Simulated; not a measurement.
## (KBr)3(NaI)1 [001] superlattice, started as rocksalt type: phonon inputs changed

Aim: a phonon run on (KBr)3(NaI)1 [001] superlattice, started as rocksalt type at the usual settings, then tests of other inputs against it.

Program: an electronic-structure code. Level of theory: DFT PBEsol, scalar-relativistic, plane waves, PAW. Results are calculated unless marked as measured.

The structure was built from a prototype and need not be the compound's stable phase.

## (1) The structure

Symmetry: P4/mmm, No. 123, tetragonal system. The conventional cell has a = 4.597 Å, b = 4.597 Å, c = 13.149 Å, α = 90.00°, β = 90.00°, γ = 90.00°. Br has 1 Na at 3.21 Å and 5 K at 3.25 to 3.37 Å nearest. Nearest to Br lie 6 K at 3.22 to 3.25 Å. I has 4 Na at 3.25 Å and 2 K at 3.35 Å nearest. K has 5 Br at 3.22 to 3.25 Å and 1 I at 3.35 Å nearest. Nearest to K lie 6 Br at 3.25 to 3.37 Å. Na has 2 Br at 3.21 Å and 4 I at 3.25 Å nearest. Farther neighbours and most contacts between anions are not listed.

Coordinates:

```cif
data_structure
_symmetry_space_group_name_H-M 'P 1'
_symmetry_Int_Tables_number 1
_cell_length_a 4.5973
_cell_length_b 4.5973
_cell_length_c 13.1492
_cell_angle_alpha 90.000
_cell_angle_beta 90.000
_cell_angle_gamma 90.000
_cell_volume 277.92
loop_
_atom_site_label
_atom_site_type_symbol
_atom_site_fract_x
_atom_site_fract_y
_atom_site_fract_z
_atom_site_occupancy
Br1 Br 0.50000 0.50000 0.99401 1
Br2 Br 0.00000 0.00000 0.25000 1
Br3 Br 0.50000 0.50000 0.50599 1
I4 I 0.00000 0.00000 0.75000 1
K5 K 0.00000 0.00000 0.00487 1
K6 K 0.50000 0.50000 0.25000 1
K7 K 0.00000 0.00000 0.49513 1
Na8 Na 0.50000 0.50000 0.75000 1
```

## (2) Linear response at the zone centre

The cell comes from relaxations at this level that are not shown. The zone centre is the only wavevector solved here; it holds the modes that light can see, as far as symmetry allows. The response to a homogeneous field gives the Born charges and the dielectric tensor, and its change with displacement the Raman tensors.

input.yaml reads:

```yaml
crystal:
  lattice:
    - [3.2508119064, 3.2508119064, 0.0]
    - [-3.2508119064, 3.2508119064, 0.0]
    - [0.0, 0.0, 13.1492086348]
  atoms:
    - { symbol: Br, position: [0.5, 0.5, -0.0059947648] }
    - { symbol: Br, position: [1.0, 0.0, 0.25] }
    - { symbol: Br, position: [0.5, 0.5, 0.5059947648] }
    - { symbol: I, position: [1.0, 0.0, 0.75] }
    - { symbol: K, position: [0.0, 0.0, 0.0048718354] }
    - { symbol: K, position: [0.5, 0.5, 0.25] }
    - { symbol: K, position: [0.0, 0.0, 0.4951281646] }
    - { symbol: Na, position: [0.5, 0.5, 0.75] }
kpoints:
  mp_grid: { grid: [4, 4, 2] }
hamiltonian:
  xc: pbesol
scf:
  occupations: { method: fixed }
output:
  eigenvalues: true
phonons:
  method: dfpt
  dielectric: true
  rigid_motions: translations
  raman: true
```

Started as:

```console
$ dft run input.yaml --threads 8 --pin off --max-ram 14336MiB --backend cpu --events-out ev --progress --plain --runs-dir out
```

Numbers of over 12 decimals in the logs are rounded to 6 here.

Output:

```text
Engine: dft, aarch64-unknown-linux-gnu
Pseudopotentials: kind: paw
Pseudopotential: Br, paw, valence charge 7, recommended cutoff 420 eV (normal), Br.paw
Pseudopotential: I, paw, valence charge 17, recommended cutoff 420 eV (normal), I.paw
Pseudopotential: K, paw, valence charge 9, recommended cutoff 420 eV (normal), K.paw
Pseudopotential: Na, paw, valence charge 9, recommended cutoff 420 eV (normal), Na.paw
Functional definition: PBEsol
  exchange = pbesol_x
  correlation = pbesol_c
Crystal: 8 atoms, lattice volume = 277.916 Å³
Basis set: ecut = 420 eV, 5451 PW (Γ), exchange–correlation on 64×64×180 points (8 copies of the dense FFT grid, shifted against one another)
Bands: 45, of which v1, the nominal top of the filled ones, is band 37 counted from 1 (36 counted from 0)
Symmetry: 16 space group operations
k-points: 14 of 32 (irreducible under 2 space group operations, time reversal used)
Non-local potential: Br, projectors of the file, l = 0: 2, l = 1: 2, l = 2: 2
Non-local potential: I, projectors of the file, l = 0: 2, l = 1: 2, l = 2: 2, l = 3: 2
Non-local potential: K, projectors of the file, l = 0: 3, l = 1: 2, l = 2: 2
Non-local potential: Na, projectors of the file, l = 0: 3, l = 1: 2, l = 2: 1
PAW form: soft (Blöchl's): semilocal exchange-correlation on the pseudo side does not see the compensation charge
PAW frozen core: Br, regenerated for the run's functional, and the local potential with it (the file was generated under x = pbe(κ = 0.804, μ = 0.219515), c = pbe(β = 0.066725))
PAW frozen core: I, regenerated for the run's functional, and the local potential with it (the file was generated under x = pbe(κ = 0.804, μ = 0.219515), c = pbe(β = 0.066725))
PAW frozen core: K, regenerated for the run's functional, and the local potential with it (the file was generated under x = pbe(κ = 0.804, μ = 0.219515), c = pbe(β = 0.066725))
PAW frozen core: Na, regenerated for the run's functional, and the local potential with it (the file was generated under x = pbe(κ = 0.804, μ = 0.219515), c = pbe(β = 0.066725))
PAW one-centre angular grid: Br, 110 points (default); XC on 64 Gauss nodes
PAW one-centre angular grid: I, 590 points (default); XC on 64 Gauss nodes
PAW one-centre angular grid: K, 110 points (default); XC on 64 Gauss nodes
PAW one-centre angular grid: Na, 110 points (default); XC on 64 Gauss nodes
Initial density: superposition of atomic densities (neutral atoms: chi_scale 0, normalization atom), corrected by the library's trained network
Initial wavefunctions: pseudopotential atomic-orbital guess
Functional: x = pbesol(κ = 0.804, μ = 0.123457), c = pbesol(β = 0.046)
SCF iter   1: F=—  HF=-21678.554023 eV  |F-HF|=—  |Δ(HF+E_count)|=         —  Δρ=2.12e-3  dr2=1.54e-2  ethr=1.77e-3  ⟨swp⟩=5.9  Hψ=2262  notcnv=0  defer=76
preconditioner: auto → Resta (q_TF=auto, 2.188 Å⁻¹)  ε∞=2.5  [insulator: Δε(μ)=3.912 eV  Ē_g=12.967 eV  n_scr=56 (ndim 8)  ℏωp=15.8 eV  f_vac=0.063  ε∞_Penn≈2.5]
SCF iter   2: F=—  HF=-21678.546800 eV  |F-HF|=—  |Δ(HF+E_count)|=   7.22e-3  Δρ=9.95e-4  dr2=3.36e-3  ethr=2.08e-5  ⟨swp⟩=3.1  Hψ=1223  notcnv=0  defer=83
SCF iter   3: F=—  HF=-21678.546270 eV  |F-HF|=—  |Δ(HF+E_count)|=   5.31e-4  Δρ=2.26e-4  dr2=1.63e-4  ethr=4.54e-6  ⟨swp⟩=3.6  Hψ=1127  notcnv=0  defer=82
SCF iter   4: F=—  HF=-21678.546308 eV  |F-HF|=—  |Δ(HF+E_count)|=   3.86e-5  Δρ=6.92e-5  dr2=2.60e-5  ethr=2.20e-7  ⟨swp⟩=2.0  Hψ=1092  notcnv=0  defer=82
SCF iter   5: F=—  HF=-21678.546319 eV  |F-HF|=—  |Δ(HF+E_count)|=   1.06e-5  Δρ=2.11e-5  dr2=1.41e-6  ethr=3.51e-8  ⟨swp⟩=2.0  Hψ=1087  notcnv=0  defer=82
SCF iter   6: F=—  HF=-21678.546432 eV  |F-HF|=—  |Δ(HF+E_count)|=   1.13e-4  Δρ=4.54e-6  dr2=7.60e-8  ethr=1.91e-9  ⟨swp⟩=2.0  Hψ=1119  notcnv=0  defer=81
SCF iter   7: F=—  HF=-21678.546432 eV  |F-HF|=—  |Δ(HF+E_count)|=   5.27e-8  Δρ=1.34e-6  dr2=6.21e-9  ethr=1.03e-10  ⟨swp⟩=2.1  Hψ=973  notcnv=0  defer=81
SCF iter   8: F=—  HF=-21678.546432 eV  |F-HF|=—  |Δ(HF+E_count)|=   6.21e-9  Δρ=3.20e-7  dr2=4.28e-10  ethr=8.40e-12  ⟨swp⟩=2.0  Hψ=1099  notcnv=0  defer=81
SCF iter   9: F=-21678.546432 eV  HF=-21678.546432 eV  |F-HF|=2.18e-11  |Δ(HF+E_count)|=  3.64e-10  Δρ=1.39e-7  dr2=4.54e-11  ethr=1.00e-12  ⟨swp⟩=21.4  Hψ=5345  notcnv=0
SCF 1 converged in 9 iterations: F = -21678.546432 eV  dr2 = 4.54e-11
  greatest PAW one-centre occupation: 0.999 electrons in one spin orbital (limit 2), on the Na atom at site 7 (counted from 0), in its partial waves of l = 0
NSCF: frozen V_eff on 12 k-points
NSCF: frozen V_eff on 12 k-points
DFPT response loops at q = (0, 0, 0) (fractional): preconditioner auto → Resta (q_TF=auto, 2.188 Å⁻¹)  ε∞=4.0 (no band partly filled); β = 1.00, the filter's whole step (`scf.mixing.beta` (0.50) is not read by the response loops at its default; to damp them type it under 1.00, their step now; it binds the ground state too); Anderson in place of MSR1; while a model of the screening serves, it and β = 1 on shorter waves in the place of filter and β
DFPT response loops at Γ: preconditioner auto → Resta (q_TF=auto, 2.188 Å⁻¹)  ε∞=4.0 (no band partly filled); β = 1.00, the filter's whole step (`scf.mixing.beta` (0.50) is not read by the response loops at its default; to damp them type it under 1.00, their step now; it binds the ground state too); Broyden in place of MSR1
── the response to a field inside a basis, on 8×8×4 k-points: an SCF that follows is theirs, and a resumed run solves both again ──
Bands: 38, of which v1, the nominal top of the filled ones, is band 37 counted from 1 (36 counted from 0)
k-points: 20 of 256
Initial density: handed on by an earlier stage of this run
Initial wavefunctions: pseudopotential atomic-orbital guess (no wavefunctions were taken with the density)
Eigensolver: Dense (20 Hₖ)
SCF iter   1: F=—  HF=-21678.356523 eV  |F-HF|=—  |Δ(HF+E_count)|=         —  Δρ=3.15e-4  dr2=9.15e-5  ethr=1.00e-1
preconditioner: auto → Resta (q_TF=auto, 2.188 Å⁻¹)  ε∞=2.8  [insulator: Δε(μ)=4.082 eV  Ē_g=11.860 eV  n_scr=56 (ndim 8)  ℏωp=15.8 eV  f_vac=0.056  ε∞_Penn≈2.8]
SCF iter   2: F=—  HF=-21678.356575 eV  |F-HF|=—  |Δ(HF+E_count)|=   5.18e-5  Δρ=1.63e-4  dr2=2.88e-5  ethr=1.24e-7
SCF iter   3: F=—  HF=-21678.356598 eV  |F-HF|=—  |Δ(HF+E_count)|=   2.37e-5  Δρ=1.36e-5  dr2=5.26e-7  ethr=3.89e-8
SCF iter   4: F=—  HF=-21678.356598 eV  |F-HF|=—  |Δ(HF+E_count)|=   2.48e-7  Δρ=3.60e-6  dr2=4.04e-8  ethr=7.11e-10
SCF iter   5: F=—  HF=-21678.356598 eV  |F-HF|=—  |Δ(HF+E_count)|=   6.20e-8  Δρ=9.39e-7  dr2=2.94e-9  ethr=5.47e-11
SCF iter   6: F=—  HF=-21678.356598 eV  |F-HF|=—  |Δ(HF+E_count)|=   6.07e-9  Δρ=2.11e-7  dr2=1.68e-10  ethr=3.97e-12
[...]
2.812647     0.000000     0.000000
        0.000000     2.812647     0.000000
        0.000000     0.000000     2.784428
  ε⁰ (static dielectric tensor: ions relaxed, cell fixed):
        5.950197    -0.000000     0.000000
       -0.000000     5.950197    -0.000000
        0.000000    -0.000000     9.245554
  ε⁰ − ε∞ (ionic part):
        3.137550    -0.000000     0.000000
       -0.000000     3.137550    -0.000000
        0.000000    -0.000000     6.461126
  softest optical mode at Γ: 26.77 cm⁻¹; the repairs (sum rule, projections) moved no ω² at Γ by more than (2.32 cm⁻¹)²
  Born effective charges Z* (e; rows j = field, columns β = displacement):
    site 0:
        -1.14013   -0.00000   -0.00000
         0.00000   -1.14013   -0.00000
         0.00000    0.00000   -1.20096
    site 1:
        -1.11684   -0.00000    0.00000
        -0.00000   -1.11684   -0.00000
         0.00000    0.00000   -1.16367
    site 2:
        -1.14013    0.00000    0.00000
         0.00000   -1.14013   -0.00000
         0.00000    0.00000   -1.20096
    site 3:
        -1.18010   -0.00000    0.00000
        -0.00000   -1.18010   -0.00000
         0.00000    0.00000   -0.90736
    site 4:
         1.10690    0.00000    0.00000
        -0.00000    1.10690    0.00000
        -0.00000    0.00000    1.11440
    site 5:
         1.12583   -0.00000    0.00000
        -0.00000    1.12583   -0.00000
         0.00000    0.00000    1.19260
    site 6:
         1.10690    0.00000   -0.00000
        -0.00000    1.10690   -0.00000
         0.00000   -0.00000    1.11440
    site 7:
         1.23757   -0.00000    0.00000
        -0.00000    1.23757   -0.00000
         0.00000    0.00000    1.05155
  Z* charge neutrality: 2.532e-2 e pre-enforcement
  solved inside a basis spanned on kpoints, on 8×8×4 k-points: ε∞ is read to err by 1.5e-2, Z* by 2.3e-2 e (field_mesh: kpoints solves on kpoints); Z* is corrected for what the basis lacks
  Raman tensors (in the event stream and the table raman_tensors.tsv): an entry may err by 7.3e-2 Å², one of the second-order susceptibility by 5.0e-19 pm/V (basis, points and sum rule); their sum over the sites missed zero by 5.551e-17 Å² ahead of its enforcement
  optical modes at Γ without the LO–TO term, one row a degenerate level:
      ω (cm⁻¹)  modes    IR ((D/Å)²/amu)  static Raman (Å⁴/amu)  depolarisation
         26.77      2             0.0118                 0.0000               —
         29.27      2             0.0000                 0.0347           0.750
         38.32      2             0.0244                 0.0000               —
         57.54      1             1.6557                 0.0000               —
         64.39      1             0.0000                 0.0541           0.748
         71.16      1             0.7012                 0.0000               —
         79.62      1             0.6953                 0.0000               —
        108.35      2             3.9404                 0.0000               —
        114.25      1             0.1478                 0.0000               —
        117.46      2             5.9108                 0.0000               —
        118.08      2             0.0000                 0.0478           0.750
        121.34      2             0.3023                 0.0000               —
        138.84      1             1.5881                 0.0000               —
        142.90      1             0.0000                 0.6598           0.013
  optical modes at Γ + LO–TO along q̂ = [1.0000, 0.0000, 0.0000]:
      ω (cm⁻¹)  modes    IR ((D/Å)²/amu)  static Raman (Å⁴/amu)  depolarisation
         26.77      1             0.0059                 0.0000               —
         26.91      1             0.0012                 0.0000               —
         29.27      2             0.0000                 0.0347           0.750
         38.32      1             0.0122                 0.0000               —
         38.52      1             0.0025                 0.0000               —
         57.54      1             1.6557                 0.0000               —
         64.39      1             0.0000                 0.0541           0.748
         71.16      1             0.7012                 0.0000               —
         79.62      1             0.6953                 0.0000               —
        108.35      1             1.9702                 0.0000               —
        111.70      1             0.0251                 0.0000               —
        114.25      1             0.1478                 0.0000               —
        117.46      1             2.9554                 0.0000               —
        118.08      2             0.0000                 0.0478           0.750
        121.17      1             0.0015                 0.0000               —
        121.34      1             0.1512                 0.0000               —
        138.84      1             1.5881                 0.0000               —
        142.90      1             0.0000                 0.6598           0.013
        164.26      1             5.0645                 0.0000               —
  optical modes at Γ + LO–TO along q̂ = [0.0000, 1.0000, 0.0000]:
      ω (cm⁻¹)  modes    IR ((D/Å)²/amu)  static Raman (Å⁴/amu)  depolarisation
         26.77      1             0.0059                 0.0000               —
         26.91      1             0.0012                 0.0000               —
         29.27      2             0.0000                 0.0347           0.750
         38.32      1             0.0122                 0.0000               —
         38.52      1             0.0025                 0.0000               —
         57.54      1             1.6557                 0.0000               —
         64.39      1             0.0000                 0.0541           0.748
         71.16      1             0.7012                 0.0000               —
         79.62      1             0.6953                 0.0000               —
        108.35      1             1.9702                 0.0000               —
        111.70      1             0.0251                 0.0000               —
        114.25      1             0.1478                 0.0000               —
        117.46      1             2.9554                 0.0000               —
        118.08      2             0.0000                 0.0478           0.750
        121.17      1             0.0015                 0.0000               —
        121.34      1             0.1512                 0.0000               —
        138.84      1             1.5881                 0.0000               —
        142.90      1             0.0000                 0.6598           0.013
        164.26      1             5.0645                 0.0000               —
  optical modes at Γ + LO–TO along q̂ = [0.0000, 0.0000, 1.0000]:
      ω (cm⁻¹)  modes    IR ((D/Å)²/amu)  static Raman (Å⁴/amu)  depolarisation
         26.77      2             0.0118                 0.0000               —
         29.27      2             0.0000                 0.0347           0.750
         38.32      2             0.0244                 0.0000               —
         64.39      1             0.0000                 0.0541           0.748
         65.40      1             0.0428                 0.0000               —
         75.87      1             0.0347                 0.0000               —
         99.91      1             0.8621                 0.0000               —
        108.35      2             3.9404                 0.0000               —
        116.39      1             0.1900                 0.0000               —
        117.46      2             5.9108                 0.0000               —
        118.08      2             0.0000                 0.0478           0.750
        121.34      2             0.3023                 0.0000               —
        142.90      1             0.0000                 0.6598           0.013
        163.34      1             3.6585                 0.0000               —
[key lines of the parts left out:]
SCF converged after 9 iterations
Free energy (F): -21678.546432 eV
Fermi energy:    1.830720 eV
```

It took 3.7 min on 8 threads of Arm Neoverse V2, shared host; peak memory 3.7 GiB; 26 min of CPU time.

A gap read on the k-mesh alone can miss the band edges.

This step gave:

```
gap on the k-mesh                                       : 3.837 eV
volume per atom                                         : 34.74 Å³
sum-rule residual before enforcement                    : 3.04e-4 eV/Å²
miss of the charge sum rule                             : 0.02532 e
estimated error of the dielectric tensor                : 0.01462
estimated error of the Born charges                     : 0.02298 e
point group                                             : 4/mmm
highest optical mode at the zone centre (no LO-TO term) : 142.9 cm⁻¹
lowest optical zone-centre mode                         : 26.77 cm⁻¹
mean high-frequency dielectric constant                 : 2.803
largest Born charge (third of the trace)                : 1.176 e
mean static dielectric constant                         : 7.049
top of the zone-centre spectrum with the field          : 164.3 cm⁻¹
```

Without the LO-TO term. Patterns of degenerate modes are one choice out of their space. The modes at Γ (shares of kinetic energy by element, %):

```csv
mode,frequency (cm⁻¹),symmetry,Br %,I %,K %,Na %
1,0.0,acoustic,47,25,23,5
2,0.0,acoustic,47,25,23,5
3,0.0,acoustic,47,25,23,5
4,26.8,Eu,29,52,13,6
5,26.8,Eu,29,52,13,6
6,29.3,Eg,66,0,34,0
7,29.3,Eg,66,0,34,0
8,38.3,Eu,60,12,27,1
9,38.3,Eu,60,12,27,1
10,57.5,A2u,49,21,3,26
11,64.4,A1g,93,0,7,0
12,71.2,A2u,35,7,13,45
13,79.6,A2u,37,28,34,1
14,108.3,Eu,0,11,0,89
15,108.3,Eu,0,11,0,89
16,114.2,A2u,20,8,50,22
17,117.5,Eu,34,0,65,0
18,117.5,Eu,34,0,65,0
19,118.1,Eg,34,0,66,0
20,118.1,Eg,34,0,66,0
21,121.3,Eu,29,0,71,0
22,121.3,Eu,29,0,71,0
23,138.8,A2u,11,11,78,0
24,142.9,A1g,7,0,93,0
```

Displacements in mode 4 (26.8 cm⁻¹), the largest set to 1:
```
Br1  0.00 -0.14  0.00
Br2  0.01 -0.91  0.00
Br3  0.00 -0.14  0.00
I4  -0.01  1.00  0.00
K5   0.00 -0.20  0.00
K6   0.00 -0.86  0.00
K7   0.00 -0.20  0.00
Na8  0.00  0.81  0.00
```

Displacements in mode 8 (38.3 cm⁻¹), the largest set to 1:
```
Br1  0.00 -0.77  0.00
Br2  0.00  1.00  0.00
Br3  0.00 -0.77  0.00
I4   0.00  0.52  0.00
K5   0.00 -0.80  0.00
K6   0.00  0.86  0.00
K7   0.00 -0.80  0.00
Na8  0.00  0.30  0.00
```

Before it was imposed, the acoustic sum rule was missed by 3.0e-4 eV/Å² and the charge sum rule by 0.025 e. Small misses are needed for a sound result but don't prove that mesh and cutoff are converged. The lowest optical mode is real, 26.8 cm⁻¹.

The log warns of the k mesh: “the force constants stand on the 4×4×2 k-mesh, whose period is 12.12 times the interband length at k = (0.0000, 0.0000, 0.0000), direct gap 3.860 eV, under 14: take them and everything formed from them as unconverged”.

[end of part 1 of 2]

[Logs are printed without paths, hosts, clocks, repeated set-up lines and the standing remarks that a program may print on its own settings, such as how far it seeks lower states.]

[Hosts, paths, dates, database ids (printed as entryN), source tags and the programs' standing remarks are cut or masked in the printed files.]
